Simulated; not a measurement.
# 1T-HfTe2 bilayer (AA) in a perpendicular field, part 2 of 4

Wanted: the out-of-plane response of the 1T-HfTe2 bilayer (AA). A positive field points along +c.

Plane-wave DFT, PBE-D4, built-in PAW (the session's first sound run).

So far. Step 2 (Relaxing the slab): The lattice constant a goes from 3.970 to 3.909 Å.

### Step 3. Atoms held, field 0

A sawtooth potential applies the field, turning back in the middle of the vacuum. With the dipole correction the typed value is the field outside the slab. The induced dipole is small, so the SCF threshold is tight.

The cell differs from the one that the last finished run ended in (c 52.786 → 28.243 Å).

input.yaml reads:

```yaml
crystal:
  lattice:
    - [3.9094713133, 0.0, 0.0]
    - [-1.9547356567, 3.3857014727, 0.0]
    - [0.0, 0.0, 28.2428521916]
  atoms:
    - { symbol: Te, position: [0.6666666667, 0.3333333333, 0.3186646993] }
    - { symbol: Hf, position: [0.0, 0.0, 0.3821468249] }
    - { symbol: Te, position: [0.3333333333, 0.6666666667, 0.4453333075] }
    - { symbol: Te, position: [0.6666666667, 0.3333333333, 0.5546666925] }
    - { symbol: Hf, position: [0.0, 0.0, 0.6178531751] }
    - { symbol: Te, position: [0.3333333333, 0.6666666667, 0.6813353007] }
kpoints:
  mp_grid: { grid: [12, 12, 1] }
  band_path:
    path: [[0, 0, 0], [0.5, 0, 0], [0.33333333, 0.33333333, 0], [0, 0, 0]]
    npoints: 16
hamiltonian:
  xc: pbe
  dispersion: d4
scf:
  occupations: { method: fermi_dirac, width: 0.05 }
  convergence: { dr2_threshold: 1.0e-10 }
efield:
  axis: 3
  dipole_correction: true
  ramp_position: 0.97
  ramp_width: 0.06
  amplitude: 0
output:
  dos: { projected: true, e_range: [-6, 5] }
  bader: true
  write_potential: true
  write_density: true
  volumetric_format: npy
  elf: true
```

Launch:

```sh
$ dft run input.yaml --threads 4 --pin off --max-ram 6144MiB --backend cpu --events-out ev --progress --plain --runs-dir out
```

Numbers of over 12 decimals in the logs are rounded to 6 here.

The program printed:

```text
[...]
Crystal: 6 atoms, lattice volume = 373.831 Å³
Basis set: ecut = 420 eV, 7415 PW (Γ)
Bands: 70, of which v1, the nominal top of the filled ones, is band 58 counted from 1 (57 counted from 0)
Symmetry: 6 space group operations
k-points: 19 of 144 (time reversal used)
[...]
SCF iter   1: F=—  HF=-59369.449027 eV  |F-HF|=—  |Δ(HF+E_count)|=         —  Δρ=1.10e-3  dr2=1.59e-2  ethr=1.77e-3  p=0.000 e·Å  D=2.04e-13 V/Å  ΔV_dip=-0.00 eV  dr2_dipole=4.81e-8  V_vac-E_F(+/−)=4.63/4.63 eV  ⟨swp⟩=7.5  Hψ=5104  notcnv=0  defer=12
efield: sawtooth ramp at fractional position 0.9700 (set: `efield.ramp_position`, or a place that a band, a saddle search or an elastic batch's reference lends), width 0.0600; the density the first Hamiltonian is built on has a dipole p = 0.000 e·Å; the dipole correction subtracts the counter field D = 2.04e-13 V/Å, which shifts the + side's vacuum level by -0.00 eV against the − side's; the planar-averaged density in the ramp window peaks in size at 8.4e-6 e/Å³
[...]
SCF iter   2: F=—  HF=-59369.455033 eV  |F-HF|=—  |Δ(HF+E_count)|=   6.01e-3  Δρ=1.24e-3  dr2=4.38e-2  ethr=1.37e-5  p=0.000 e·Å  D=1.32e-6 V/Å  ΔV_dip=-0.00 eV  dr2_dipole=5.35e-8  V_vac-E_F(+/−)=4.90/4.90 eV  ⟨swp⟩=3.1  Hψ=2804  notcnv=0  defer=90
[...]
SCF iter  10: F=-59369.448248 eV  HF=-59369.448248 eV  |F-HF|=1.46e-11  |Δ(HF+E_count)|=  4.37e-11  Δρ=4.73e-8  dr2=8.54e-12  ethr=1.00e-12  p=0.000 e·Å  D=1.98e-9 V/Å  ΔV_dip=-0.00 eV  dr2_dipole=3.24e-17  V_vac-E_F(+/−)=4.74/4.74 eV  ⟨swp⟩=11.7  Hψ=4452  notcnv=0
SCF 1 converged in 10 iterations: F = -59369.448248 eV  dr2 = 8.54e-12
[...]
NSCF: frozen V_eff on 49 k-points
efield: sawtooth ramp at fractional position 0.9700 (kept from the solve that this one continues, or follows in the run), width 0.0600; the density the first Hamiltonian is built on has a dipole p = 0.000 e·Å; the dipole correction subtracts the counter field D = 1.98e-9 V/Å, which shifts the + side's vacuum level by -0.00 eV against the − side's; the planar-averaged density in the ramp window peaks in size at 4.7e-6 e/Å³
[...]
SCF converged after 10 iterations
Free energy (F): -59369.448248 eV
[...]
Internal energy: -59369.435392 eV  (E = F + TS)
E sigma→0 (E₀):  -59369.441820 eV
Entropy (-TS):   -0.012856 eV (-2.143 meV/atom)
Fermi energy:    3.007971 eV
Dipole field:    D = 0.000000 V/Å  (p = 0.000000 e·Å, saw-weighted, corrected)
Work function:   Φ+ = 4.7413 eV   Φ− = 4.7413 eV
Levels:          The Fermi level and band energies are counted from a zero that moves with the ramp; work functions are not
[...]
--- Band table (eV; the first three rows and the last of 19) ---
  k-point 0: bands = [... 54 lower, 3.3630, 3.3630, 3.5157, 3.5157, 3.8671, 3.9921, 3.9921, 4.0062, ... 8 higher]
  k-point 1: bands = [... 54 lower, 2.5808, 2.6902, 2.9748, 3.1198, 3.8612, 4.0107, 4.3554, 4.3713, ... 8 higher]
  k-point 2: bands = [... 54 lower, 1.6748, 2.3870, 2.4765, 2.6335, 3.6644, 3.7884, 4.6553, 4.8229, ... 8 higher]
  k-point 18: bands = [... 54 lower, 0.6438, 0.6438, 0.9072, 0.9072, 4.6499, 4.7118, 4.9065, 4.9065, ... 8 higher]
--- Bader charges: 6 sites ---
  site symbol  charge [e]  shift [e]
     0     Te     -0.8320     0.0002
     1     Hf      1.6602     0.0004
     2     Te     -0.8282     0.0002
     3     Te     -0.8282     0.0002
     4     Hf      1.6602     0.0004
     5     Te     -0.8320     0.0002
  estimated error of the sums over rays = 8.4e-4 e
```

Wall time 26 s (4 threads of Intel Xeon Platinum 8559C (Emerald Rapids), shared host); peak memory 1.4 GiB.

In the SCF lines HF is the Harris–Foulkes energy and dr2 the Hartree energy of the density residual, in eV; the loop may stop once dr2 is under the threshold and the program's other checks hold. Hψ counts applications of the Hamiltonian.

This step gave:

* energy at zero smearing: -59369.4418 eV
* work function, upper face: 4.741 eV
* dipole along the normal: 1.57e-8 e·Å

Running mean over a fixed 2.5 Å (it still follows the layers) of the planar mean; the ramp of the sawtooth is left out. Electron's electrostatic potential energy less the Fermi level against z:

```csv
z (Å),electron's electrostatic potential energy less the Fermi level (eV)
4,4.74
5,4.74
6,4.69
7,3.82
8,1.81
9,-1.45
10,-4.79
11,-6.14
12,-3.68
13,-0.173
14,0.699
15,0.543
16,-2.89
17,-5.73
18,-5.46
19,-2.41
20,1.19
21,3.22
22,4.63
23,4.73
24,4.74
25,4.74
```

The density of states has structure finer than the step of the table below, so its rows give means over 0.25 eV, whole bins alone (the curve runs from -6 to 1.99 eV). Peaks (eV: height): -3.990: 15.1, -2.640: 11.8, -2.470: 11.6, -2.110: 11.4, -1.970: 15.6, -1.920: 12.2, 1.910: 10.7.

Density of states against energy, zero at the Fermi level; means over each step:

```csv
energy (eV),density of states (states/eV a cell)
-5.50,0
-5.25,0.0534
-5.00,2.32
-4.75,3.07
-4.50,4.44
-4.25,2.88
-4.00,6.88
-3.75,3.57
-3.50,4.05
-3.25,3.67
-3.00,4.54
-2.75,6.08
-2.50,8.99
-2.25,8.70
-2.00,10.2
-1.75,5.62
-1.50,6.45
-1.25,4.90
-1.00,3.48
-0.75,2.42
-0.50,1.55
-0.25,0.786
0.00,1.24
0.25,2.19
0.50,2.67
0.75,4.16
1.00,3.68
1.25,2.54
1.50,3.31
1.75,3.92
```

Projected DOS per atom over height of the atomic layer and energy from the Fermi level. Layers: Te Hf Te Te Hf Te from below.

Ten even steps from '0' (0.00 states/eV) to '9' (1.62 states/eV), each cell a mean:
```
191191
171171
070070
181181
150051
020020
101101
212212
514415
837738
857758
989989
978879
435534
522225
524425
637736
235532
234432
111111
000000
000000
```
Columns: height of the atomic layer (Å) from 9 to 19.2 (not evenly spaced); rows upwards: energy from the Fermi level (eV) from -5.96 to 1.96.

Electronic bands along the path, in eV, zero at the Fermi level:

```csv
point,band 55,band 56,band 57,band 58,band 59,band 60,band 61,band 62
Γ,0.35,0.35,0.51,0.51,0.86,0.98,0.98,1.00
halfway,-1.46,-0.88,-0.87,-0.71,0.34,0.46,1.91,2.11
M,-2.11,-1.51,-1.12,-0.88,-0.12,0.02,2.60,2.60
halfway,-2.39,-2.11,-2.05,-1.72,0.78,1.07,2.42,2.47
K,-2.36,-2.36,-2.10,-2.10,1.64,1.70,1.90,1.90
halfway,-1.75,-1.72,-1.28,-0.96,0.96,1.11,1.48,1.70
Γ,0.35,0.35,0.51,0.51,0.86,0.98,0.98,1.00
```

ELF in the ca plane at fractional y = 0.000, with atoms of Hf within 0.2 Å of it. It is the smooth field of the valence electrons, not physical close to the nuclei.

Ten even steps from '0' (0.00) to '9' (0.83), each cell a mean:
```
00000000000000000011112899941111000001111699
00000000000000000124432578622443100013442368
00000000000000013567774222136776410246775212
00000000000000136787777421367777621367777521
00000000000001257887677633577677731477677743
00000000000000247887777532477777621377777642
00000000000000124677776311257777511267777411
00000000000000001345652244324654200135653235
00000000000000000012212799831221000012221599
00000000000000000001103899951110000001111699
```
Columns run along c (16.0 Å, from fractional 0.07 to 0.63 of the cell), rows up along a (3.9 Å). Atoms in or near the plane, at fractional coordinates: Hf at (0.38, 0.00), Hf at (0.62, 0.00).

Electrostatic potential energy in the ca plane at fractional y = 0.000, with atoms of Hf within 0.2 Å of it. With pseudopotentials it is smooth inside the atoms' cores, unlike the true potential.

Ten even steps from '0' (-36 eV) to '9' (8 eV), each cell a mean:
```
99999999999999999999985000037899999999986200
99999999999999999999987310268999999999987520
99999999999999999999888766788899999999888766
99999999999999999988888888888888999998888888
99999999999999999987788999988778899987778999
99999999999999999987788999988778999988778999
99999999999999999998888877888888999998888887
99999999999999999999987633578999999999988643
99999999999999999999986100047999999999987300
99999999999999999999984000027899999999986100
```
Columns run along c (16.0 Å, from fractional 0.07 to 0.63 of the cell; values clipped at the 3rd and 97th percentile), rows up along a (3.9 Å). Atoms in or near the plane, at fractional coordinates: Hf at (0.38, 0.00), Hf at (0.62, 0.00).

Valence density in the ca plane at fractional y = 0.000, with atoms of Hf within 0.2 Å of it. It is the smooth field of the valence electrons, not physical close to the nuclei.

Ten steps, logarithmic in the rise over the least value, from '0' (0 e/Å³) to '9' (31 e/Å³), each cell a mean:
```
00000000000000000000002689731000000000001489
00000000000000000000001356421000000000001256
00000000000000000000111111111110000000111112
00000000000000000011111000011111000001111100
00000000000000000011111000011111000011111100
00000000000000000011111000011111000001111100
00000000000000000001111111111110000001111111
00000000000000000000011233211000000000011133
00000000000000000000002577631000000000001368
00000000000000000000003799841000000000001589
```
Columns run along c (16.0 Å, from fractional 0.07 to 0.63 of the cell), rows up along a (3.9 Å). Atoms in or near the plane, at fractional coordinates: Hf at (0.38, 0.00), Hf at (0.62, 0.00).

The work function of the upper face is 4.74 eV.

### Step 4. Single point, field 0.05 V/Å

input.yaml, as its differences from that of step 3:

```diff
@@ -28,6 +28,4 @@
   ramp_width: 0.06
-  amplitude: 0
+  amplitude: 0.05
 output:
-  dos: { projected: true, e_range: [-6, 5] }
-  bader: true
   write_potential: true
@@ -35,2 +33 @@
   volumetric_format: npy
-  elf: true
```

The program printed:

```text
[...]
Crystal: 6 atoms, lattice volume = 373.831 Å³
Basis set: ecut = 420 eV, 7415 PW (Γ)
Bands: 70, of which v1, the nominal top of the filled ones, is band 58 counted from 1 (57 counted from 0)
Symmetry: 6 space group operations
k-points: 19 of 144 (time reversal used)
[...]
k-point 0: bands = [... 54 lower, 3.3628, 3.3628, 3.5156, 3.5156, 3.8670, 3.9917, 3.9917, 4.0064, ... 8 higher]
  k-point 1: bands = [... 54 lower, 2.5806, 2.6902, 2.9746, 3.1198, 3.8611, 4.0106, 4.3552, 4.3710, ... 8 higher]
  k-point 2: bands = [... 54 lower, 1.6746, 2.3870, 2.4763, 2.6335, 3.6642, 3.7884, 4.6551, 4.8227, ... 8 higher]
  k-point 18: bands = [... 54 lower, 0.6407, 0.6466, 0.9032, 0.9111, 4.6497, 4.7118, 4.9054, 4.9074, ... 8 higher]
[key lines of the parts left out:]
SCF converged after 12 iterations
Free energy (F): -59369.449408 eV
Fermi energy:    3.007856 eV
Dipole field:    D = 0.022464 V/Å  (p = 0.046408 e·Å, saw-weighted, corrected)
```

Wall time 16 s (4 threads); peak memory 1.3 GiB.

The dipole is 0.0464 e·Å.

### Step 5. Single point, field -0.05 V/Å

input.yaml, as its differences from that of step 4:

```diff
@@ -28,3 +28,3 @@
   ramp_width: 0.06
-  amplitude: 0.05
+  amplitude: -0.05
 output:
```

The program printed:

```text
[...]
Crystal: 6 atoms, lattice volume = 373.831 Å³
Basis set: ecut = 420 eV, 7415 PW (Γ)
Bands: 70, of which v1, the nominal top of the filled ones, is band 58 counted from 1 (57 counted from 0)
Symmetry: 6 space group operations
k-points: 19 of 144 (time reversal used)
[...]
k-point 0: bands = [... 54 lower, 3.3628, 3.3628, 3.5156, 3.5156, 3.8670, 3.9917, 3.9917, 4.0064, ... 8 higher]
  k-point 1: bands = [... 54 lower, 2.5806, 2.6902, 2.9746, 3.1198, 3.8611, 4.0106, 4.3552, 4.3710, ... 8 higher]
  k-point 2: bands = [... 54 lower, 1.6746, 2.3870, 2.4763, 2.6335, 3.6642, 3.7884, 4.6551, 4.8227, ... 8 higher]
  k-point 18: bands = [... 54 lower, 0.6407, 0.6466, 0.9032, 0.9111, 4.6497, 4.7118, 4.9054, 4.9074, ... 8 higher]
[key lines of the parts left out:]
SCF converged after 12 iterations
Free energy (F): -59369.449408 eV
Fermi energy:    3.007856 eV
Dipole field:    D = -0.022464 V/Å  (p = -0.046408 e·Å, saw-weighted, corrected)
```

The job ended after 16 s (4 threads; peak memory 1.3 GiB).

The dipole is -0.0464 e·Å.

### Step 6. Atoms held, field 0.1 V/Å

input.yaml, as its differences from that of step 5:

```diff
@@ -28,3 +28,3 @@
   ramp_width: 0.06
-  amplitude: -0.05
+  amplitude: 0.1
 output:
```

The program printed:

```text
[...]
Crystal: 6 atoms, lattice volume = 373.831 Å³
Basis set: ecut = 420 eV, 7415 PW (Γ)
Bands: 70, of which v1, the nominal top of the filled ones, is band 58 counted from 1 (57 counted from 0)
Symmetry: 6 space group operations
k-points: 19 of 144 (time reversal used)
[...]
k-point 0: bands = [... 54 lower, 3.3623, 3.3623, 3.5155, 3.5155, 3.8665, 3.9906, 3.9906, 4.0070, ... 8 higher]
  k-point 1: bands = [... 54 lower, 2.5801, 2.6901, 2.9741, 3.1197, 3.8606, 4.0104, 4.3547, 4.3702, ... 8 higher]
  k-point 2: bands = [... 54 lower, 1.6742, 2.3867, 2.4758, 2.6333, 3.6637, 3.7882, 4.6545, 4.8221, ... 8 higher]
  k-point 18: bands = [... 54 lower, 0.6372, 0.6490, 0.8992, 0.9150, 4.6491, 4.7117, 4.9039, 4.9080, ... 8 higher]
[key lines of the parts left out:]
SCF converged after 12 iterations
Free energy (F): -59369.452888 eV
Fermi energy:    3.007511 eV
Dipole field:    D = 0.044927 V/Å  (p = 0.092816 e·Å, saw-weighted, corrected)
```

The job ended after 16 s (4 threads; peak memory 1.3 GiB; 63 s of CPU time).

The dipole is 0.0928 e·Å.

### Step 7. Single point, field 0.2 V/Å

input.yaml, as its differences from that of step 6:

```diff
@@ -28,3 +28,3 @@
   ramp_width: 0.06
-  amplitude: 0.1
+  amplitude: 0.2
 output:
```

The program printed:

```text
[...]
Crystal: 6 atoms, lattice volume = 373.831 Å³
Basis set: ecut = 420 eV, 7415 PW (Γ)
Bands: 70, of which v1, the nominal top of the filled ones, is band 58 counted from 1 (57 counted from 0)
Symmetry: 6 space group operations
k-points: 19 of 144 (time reversal used)
[...]
k-point 0: bands = [... 54 lower, 3.3602, 3.3602, 3.5151, 3.5151, 3.8648, 3.9865, 3.9865, 4.0085, ... 8 higher]
  k-point 1: bands = [... 54 lower, 2.5779, 2.6898, 2.9721, 3.1191, 3.8588, 4.0096, 4.3528, 4.3670, ... 8 higher]
  k-point 2: bands = [... 54 lower, 1.6725, 2.3859, 2.4739, 2.6327, 3.6618, 3.7876, 4.6520, 4.8197, ... 8 higher]
  k-point 18: bands = [... 54 lower, 0.6291, 0.6527, 0.8911, 0.9225, 4.6468, 4.7114, 4.9002, 4.9084, ... 8 higher]
[key lines of the parts left out:]
SCF converged after 12 iterations
Free energy (F): -59369.466811 eV
Fermi energy:    3.006125 eV
Dipole field:    D = 0.089860 V/Å  (p = 0.185644 e·Å, saw-weighted, corrected)
```

The job ended after 16 s (4 threads; peak memory 1.3 GiB).

The dipole is 0.186 e·Å.

### Step 8. Single point, field 0.3 V/Å

input.yaml, as its differences from that of step 7:

```diff
@@ -28,4 +28,6 @@
   ramp_width: 0.06
-  amplitude: 0.2
+  amplitude: 0.3
 output:
+  dos: { projected: true, e_range: [-6, 5] }
+  bader: true
   write_potential: true
@@ -33 +35,2 @@
   volumetric_format: npy
+  elf: true
```

The program printed:

```text
[...]
Crystal: 6 atoms, lattice volume = 373.831 Å³
Basis set: ecut = 420 eV, 7415 PW (Γ)
Bands: 70, of which v1, the nominal top of the filled ones, is band 58 counted from 1 (57 counted from 0)
Symmetry: 6 space group operations
k-points: 19 of 144 (time reversal used)
[...]
k-point 18: bands = [... 54 lower, 0.6194, 0.6548, 0.8828, 0.9299, 4.6431, 4.7109, 4.8954, 4.9077, ... 8 higher]
--- Bader charges: 6 sites ---
  site symbol  charge [e]  shift [e]
     0     Te     -0.8508     0.0002
     1     Hf      1.6585     0.0004
     2     Te     -0.8280     0.0002
     3     Te     -0.8284     0.0002
     4     Hf      1.6618     0.0004
     5     Te     -0.8131     0.0002
  estimated error of the sums over rays = 8.2e-4 e
[key lines of the parts left out:]
SCF converged after 12 iterations
Free energy (F): -59369.490018 eV
Fermi energy:    3.003788 eV
Dipole field:    D = 0.134810 V/Å  (p = 0.278508 e·Å, saw-weighted, corrected)
```

Run time: 27 s. Hardware: 4 threads; peak memory 1.4 GiB.

The dipole is 0.279 e·Å.

### Step 9. Response, atoms held

This step: plane-wave DFT, PBE-D4, built-in PAW; response to a field along the normal, atoms held.

The dipoles give the slope, and the difference of two potentials shows where the field is screened.

This step gave:

```yaml
equivalent_conductor_thickness_p_eps_0ae: 12.69 Å
distance_between_the_outer_atoms: 10.24 Å
```

The dipole of the cell by applied field:

```csv
applied field (V/Å),dipole of the cell (e·Å)
-0.050,-0.0464
0.000,0
0.050,0.0464
0.100,0.0928
0.200,0.186
0.300,0.279
```

Local field over the applied field, running mean. From the potentials at -0.05 and 0.05 V/Å; running mean over 2.5 Å. Local field over applied field against z:

```csv
z (Å),local field over applied field
5,0.993
6,0.946
7,0.744
8,0.405
9,0.111
10,0.0263
11,0.0182
12,0.0154
13,0.00865
14,0.0149
15,0.0110
16,0.0113
17,0.0198
18,0.0226
19,0.0709
20,0.323
21,0.666
22,0.917
23,0.988
24,0.998
```

Electrons, planar mean, per unit field. Induced electron density against z:

z (Å), induced electron density (e/Å³ per V/Å) and a bar from the least value:
```
        5    0.00003 #############
        6    0.00026 ##############
        7    0.00157 #####################
        8    0.00317 ##############################
        9    0.00063 ################
       10   -0.00011 ############
       11   -0.00005 ############
       12    0.00018 #############
       13   -0.00010 ############
       14   -0.00010 ############
       15    0.00022 ##############
       16   -0.00011 ############
       17   -0.00023 ###########
       18    0.00066 ################
       19   -0.00050 ##########
       20   -0.00224 
       21   -0.00222 
       22   -0.00042 ##########
       23   -0.00006 ############
       24   -0.00001 ############
```

By hand: between -0.05 and 0.05 V/Å the dipole changes by 0.09282 e·Å, a slope of 0.9282 e·Å²/V. A perfect conductor of thickness t has p = ε₀AEt, so t = 180.95 × 0.9282 / 13.236 = 12.69 Å (e/ε₀ = 180.95 V·Å, A in Å²).

The induced dipole is that of a conductor 12.69 Å thick.

(Part 2 of 4 ends here.)

[Logs are printed without paths, hosts, clocks, repeated set-up lines and the standing remarks that a program may print on its own settings, such as how far it seeks lower states.]

[Hosts, paths, dates, database ids (printed as entryN), source tags and the programs' standing remarks are cut or masked in the printed files.]

[Maps of the electrostatic potential energy from the program leave out the sawtooth potential of an applied field or a dipole correction, so their vacuum need not be flat; planar profiles and work functions include it.]

[The density of states shown here was stored with 400 of the rows of the run's finer table, so its peaks can read low, often by over a quarter, or be missed, and its means over a window can be off by a tenth or more.]
